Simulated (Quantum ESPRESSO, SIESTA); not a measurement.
# Deformation of the band gap of monoclinic ZrO2 under volume change, QE, PBEsol

Calculated with Quantum ESPRESSO 7.5: PBEsol; plane waves, GBRV 1.5 ultrasoft, 50/300 Ry; k-mesh 4×4×4. The volume is changed from typed lattice constants. Shape and atoms were relaxed at QE, PBEsol at each point. The gap is that between the highest filled and lowest empty Kohn-Sham level on the mesh.

| volume change (%) | gap on the mesh (eV) |
| --- | --- |
| -8 | ? |
| -6 | 3.74 |
| -4 | 3.599 |
| -2 | 3.58 |
| 0 | 3.573 |
| +2 | 3.638 |
| +4 | 3.695 |

**Question.** Fit a second-order form in the logarithmic strain to the rows given and extrapolate to the withheld row.

**Working.**

With u = ln[(1 + ε)/(1 + ε0)], counted from the row at ε0 = +0 % where y0 = 3.573, a second-order form y = y0 + a u + b u² makes v = (y − y0)/u a line in u.

| u | v |
| --- | --- |
| -0.0618754 | -2.69897 |
| -0.0408220 | -0.636912 |
| -0.0202027 | -0.346488 |
| 0.0198026 | 3.28239 |
| 0.0392207 | 3.11060 |

With n = 5: mean u = -0.0127754, mean v = 0.542124, Σ(u − ū)² = 0.0070175, Σ(u − ū)(v − v̄) = 0.42163. Slope b = 0.42163 / 0.0070175 = 60.082; intercept a = v̄ − b ū = 1.3097.

At the withheld row u = -0.08338, v = a + b u = -3.700, and y = y0 + u v.

Prediction at -8: 3.882 eV. The run gave 3.991 eV, so the fit is low by 0.11 eV (2.7 % of the value).

The first-order term, +1.31 eV per unit of ln V, is the slope of the fitted parabola at ε0; it is a deformation potential only where one valley holds the gap over the whole range, and a kink or a flat stretch in the table makes it differ from the local slope. The second-order term makes up 135 % of v at the withheld row. Among the rows given, the largest miss of the fit is at +4, by 0.022 eV (5.2 % of the range of the table).

Limits: The nuclei are static. The DFT runs use Fermi–Dirac occupations of width 0.01 eV, and energies are free energies. Left out of the tables: 1 run of QE, PBEsol (its relaxation stopped short). The mesh holds the band edges only if they lie on it, and semilocal functionals put gaps under measured ones. The rows don't follow a smooth parabola (r.m.s. departure 5.7 % of their range), so v is no line in u and the first-order term is poorly fixed; a kink, the k-mesh or scatter of the relaxations can each do this.

Wall times in the study that this comes from, which may hold more runs than are used here (Quantum ESPRESSO's pw.x, PBEsol, ZrO2, 12 atoms, k-mesh 4×4×4), all on 2 MPI ranks of Arm Neoverse V2, shared host:

| run | runs | wall time |
| --- | --- | --- |
| cell relaxation | 7 | 8 to 27 min each |
| SCF | 7 | 1.8 to 2.1 min each |

[Hosts, paths, dates, database ids (printed as entryN), source tags and the programs' standing remarks are cut or masked in the printed files.]
